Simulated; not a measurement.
# Quasi-random alloys: (Cd,Hg) by DFT and G0W0, part 2 of 2

How does the composition move the gap in (Cd,Hg), and do the levels of theory agree on it?

LDA, HSE06 and G0W0, plane waves, PAW. Known limits of the many-body steps: not at the basis limit; mesh may overstate the screening; no spin-orbit coupling; coarse k mesh.

So far. Step 8 (CdHgTe2, x = 0.5 (Hg on 4 of 8 Cd sites): HSE06): The gap stands +0.77 eV against LDA. Step 9 (CdHg3Te4, x = 0.75 (Hg on 6 of 8 Cd sites): LDA): In a supercell the zone is folded, so edges from different points of the primitive zone can meet at one k.

### 9. CdHg3Te4, x = 0.75 (Hg on 6 of 8 Cd sites): LDA (continued)

The electronic bands at the labelled points (eV, zero at the top of the highest nominally filled band):

```tsv
point	band 141	band 142	band 143	band 144	band 145	band 146	band 147	band 148
Γ	-0.92	-0.57	0.00	0.00	0.01	0.65	0.65	0.95
halfway	-0.86	-0.86	-0.17	-0.17	0.68	0.93	1.49	1.65
X	-0.62	-0.61	-0.47	-0.46	0.86	1.11	2.06	2.20
jump to Y	-0.62	-0.61	-0.47	-0.46	0.86	1.11	2.06	2.20
halfway	-0.86	-0.86	-0.17	-0.17	0.68	0.93	1.49	1.65
Γ	-0.92	-0.57	0.00	0.00	0.01	0.65	0.65	0.95
halfway	-0.85	-0.85	-0.17	-0.17	0.76	0.85	1.49	1.59
Z	-0.54	-0.54	-0.54	-0.54	0.98	0.98	2.13	2.13
jump to R	-0.54	-0.54	-0.54	-0.54	0.98	0.98	2.13	2.13
halfway	-0.85	-0.85	-0.17	-0.17	0.76	0.85	1.49	1.59
Γ	-0.92	-0.57	0.00	0.00	0.01	0.65	0.65	0.95
```

The structure is orthorhombic, space group Amm2 (No. 38). The conventional cell has a = 4.549 Å, b = 9.092 Å, c = 12.858 Å, α = 90.00°, β = 90.00°, γ = 90.00°. Nearest to Hg lie 4 Te at 2.79 Å. Nearest to Cd lie 4 Te at 2.78 Å. Hg has 4 Te at 2.78 to 2.79 Å nearest. Te has 2 Cd at 2.78 Å and 2 Hg at 2.79 Å nearest. Te has 1 Cd at 2.78 Å and 3 Hg at 2.79 Å nearest. Te has 4 Hg at 2.78 to 2.79 Å nearest. It derives from CdTe. Farther neighbours and most contacts between anions are not listed.

The structure was relaxed with LDA.

### 10. CdHg3Te4, x = 0.75 (Hg on 6 of 8 Cd sites): HSE06

This step: DFT, HSE06, plane waves, PAW; PAW set soft_1.

Input file input.yaml:

```yaml
crystal:
  lattice:
    - [0.0021437101, 6.4289626483, -6.4309437618]
    - [6.4309437618, 6.4289626483, -0.0021437101]
    - [6.4330874719, 0.0, -6.4330874719]
  atoms:
    - { symbol: Hg, position: [-5.66866e-05, -1.62106e-05, 3.64486e-05] }
    - { symbol: Cd, position: [-0.0003175805, 0.4996824195, 0.0003175805] }
    - { symbol: Hg, position: [0.4999837894, 0.4999433134, 3.64486e-05] }
    - { symbol: Hg, position: [0.5000994894, 9.94894e-05, -9.94894e-05] }
    - { symbol: Cd, position: [-0.0003175805, 0.4996824195, 0.5003175805] }
    - { symbol: Hg, position: [-5.66866e-05, -1.62106e-05, 0.5000364486] }
    - { symbol: Hg, position: [0.5000994894, 9.94894e-05, 0.4999005106] }
    - { symbol: Hg, position: [0.4999837894, 0.4999433134, 0.5000364486] }
    - { symbol: Te, position: [0.8756809558, 0.3756809558, 0.8743190442] }
    - { symbol: Te, position: [0.8754092363, 0.8740579713, 0.8752663962] }
    - { symbol: Te, position: [0.3751428247, 0.8751428247, 0.8748571753] }
    - { symbol: Te, position: [0.3740579713, 0.3754092363, 0.8752663962] }
    - { symbol: Te, position: [0.8754092363, 0.8740579713, 0.3752663962] }
    - { symbol: Te, position: [0.8756809558, 0.3756809558, 0.3743190442] }
    - { symbol: Te, position: [0.3740579713, 0.3754092363, 0.3752663962] }
    - { symbol: Te, position: [0.3751428247, 0.8751428247, 0.3748571753] }
kpoints:
  mp_grid: { grid: [2, 2, 2] }
hamiltonian:
  xc: hse06
  pseudopotentials: { kind: paw, paw: { folder: soft_1 } }
scf:
  occupations: { method: fermi_dirac, width: 0.03 }
  n_extra_bands: 9
output:
  eigenvalues: true
```

Launch:

```console
dft run input.yaml --threads 4 --pin off --max-ram 17510MiB --backend cpu --events-out ev --progress --plain --runs-dir out
```

The job ended after 3.2 min (4 threads of Arm Neoverse V1, shared host; peak memory 7.1 GiB; 12 min of CPU time).

This step gave:

```yaml
gap: 0.4213 eV
valence_top_at: k = Γ
conduction_bottom_at: k = Γ
least_direct_gap: 0.4213 eV
```

The gap stands +0.42 eV against LDA.

### 11. HgTe, x = 1 (Hg on 8 of 8 Cd sites): LDA

This step: DFT, LDA, plane waves, PAW; PAW set soft_1.

Input file input.yaml:

```yaml
crystal:
  lattice:
    - [0.0, 6.4358242727, -6.4358242727]
    - [6.4358242727, 6.4358242727, 0.0]
    - [6.4358242727, 0.0, -6.4358242727]
  atoms:
    - { symbol: Hg, position: [0.0, 0.0, 0.0] }
    - { symbol: Hg, position: [0.0, 0.5, 0.0] }
    - { symbol: Hg, position: [0.5, 0.5, 0.0] }
    - { symbol: Hg, position: [0.5, 0.0, 0.0] }
    - { symbol: Hg, position: [0.0, 0.5, 0.5] }
    - { symbol: Hg, position: [0.0, 0.0, 0.5] }
    - { symbol: Hg, position: [0.5, 0.0, 0.5] }
    - { symbol: Hg, position: [0.5, 0.5, 0.5] }
    - { symbol: Te, position: [0.875, 0.375, 0.875] }
    - { symbol: Te, position: [0.875, 0.875, 0.875] }
    - { symbol: Te, position: [0.375, 0.875, 0.875] }
    - { symbol: Te, position: [0.375, 0.375, 0.875] }
    - { symbol: Te, position: [0.875, 0.875, 0.375] }
    - { symbol: Te, position: [0.875, 0.375, 0.375] }
    - { symbol: Te, position: [0.375, 0.375, 0.375] }
    - { symbol: Te, position: [0.375, 0.875, 0.375] }
kpoints:
  mp_grid: { grid: [4, 4, 4] }
  band_path:
    path:
      - [[0.0, 0.0, 0.0], [0.5, 0.0, 0.0]]
      - [[0.0, 0.5, 0.0], [0.0, 0.0, 0.0], [0.0, 0.0, 0.5]]
      - [[0.5, 0.5, 0.5], [0.0, 0.0, 0.0]]
    npoints: 10
hamiltonian:
  xc: lda
  pseudopotentials: { kind: paw, paw: { folder: soft_1 }, xc_functional: pbe }
scf:
  occupations: { method: fermi_dirac, width: 0.02 }
  n_extra_bands: 9
output:
  eigenvalues: true
  write_density: true
  write_potential: true
  elf: true
  volumetric_format: npy
```

Wall time 90 s (4 threads); peak memory 3.2 GiB.

Numbers from this step:

```
gap                  : 0 eV
valence top at       : Γ
conduction bottom at : Γ
least direct gap     : 0 eV
```

In a supercell the zone is folded, so edges from different points of the primitive zone can meet at one k.

It takes space group F-43m (No. 216, cubic). The conventional cell has a = 6.436 Å, b = 6.436 Å, c = 6.436 Å, α = 90.00°, β = 90.00°, γ = 90.00°. Hg has 4 Te at 2.79 Å nearest. Nearest to Te lie 4 Hg at 2.79 Å. It derives from CdTe. Farther neighbours and most contacts between anions are not listed.

The structure was relaxed with LDA.

### 12. The series together

Gaps in eV; G0W0 is the gap on the mesh, lowered by the amount that the mesh misses the start's edges, a rough step that assumes the same correction there; * marks bindings not settled in the k mesh.

```tsv
member	atoms	space group	LDA	HSE06	spin-orbit change	G0W0	exciton binding	GW time
CdTe, x = 0 (Hg on 0 of 8 Cd sites)	16	F-43m	0.60	1.75	-	1.30	-	16 min
Cd3HgTe4, x = 0.25 (Hg on 2 of 8 Cd sites)	16	Amm2	0.12	1.16	-	-	-	-
CdHgTe2, x = 0.5 (Hg on 4 of 8 Cd sites)	16	Ima2	0.00	0.78	-	-	-	-
CdHg3Te4, x = 0.75 (Hg on 6 of 8 Cd sites)	16	Amm2	0.01	0.42	-	-	-	-
HgTe, x = 1 (Hg on 8 of 8 Cd sites)	16	F-43m	0.00	-	-	-	-	-
```

### 13. Results

```yaml
cdte_x_0_hg_on_0_of_8_cd_sites: LDA 0.60, HSE06 1.75, G0W0 1.30 eV
cd3hgte4_x_0p25_hg_on_2_of_8_cd_sites: LDA 0.12, HSE06 1.16 eV
cdhgte2_x_0p5_hg_on_4_of_8_cd_sites: LDA 0.00, HSE06 0.78 eV
cdhg3te4_x_0p75_hg_on_6_of_8_cd_sites: LDA 0.01, HSE06 0.42 eV
hgte_x_1_hg_on_8_of_8_cd_sites: LDA 0.00 eV
```

**Reading.** No sound G0W0 result stands for x = 0.25 (Hg on 2 of 8 Cd sites), x = 0.5 (Hg on 4 of 8 Cd sites), x = 0.75 (Hg on 6 of 8 Cd sites) and x = 1 (Hg on 8 of 8 Cd sites): the run was not made, did not end or was set aside. The structures are generated and relaxed with symmetry kept; the mixed members are model cells. Bands and cutoff are finite, so the gap is not at the basis limit. The miss can reach some tenths of an eV and take either sign; the mesh is an error of its own. The 2×2×2 mesh is coarse for this cell (its supercell is 18 Å along the shortest edge). The RPA ε∞ on it, from the LDA start, is 50.31; such meshes misread the long-range screening, most where the gap is narrow. The RPA ε∞ on this mesh reaches over 25; with a narrow direct gap a coarse mesh can overstate it, and the correction is then too small. The many-body steps are scalar-relativistic: spin-orbit coupling is not in them.

[Paths, hosts, dates, memory and timing lines, banners, echoed tables and standing remarks are left out of the program output.]

[Logs are printed without paths, hosts, clocks, repeated set-up lines and the standing remarks that a program may print on its own settings, such as how far it seeks lower states.]

[Runs of the session that timed out or met a known fault of the program may be left out.]

[Cells called generated may have been cut or substituted from an entry of the Crystallography Open Database or the Materials Project.]

[Hosts, paths, dates, database ids (printed as entryN), source tags and the programs' standing remarks are cut or masked in the printed files.]
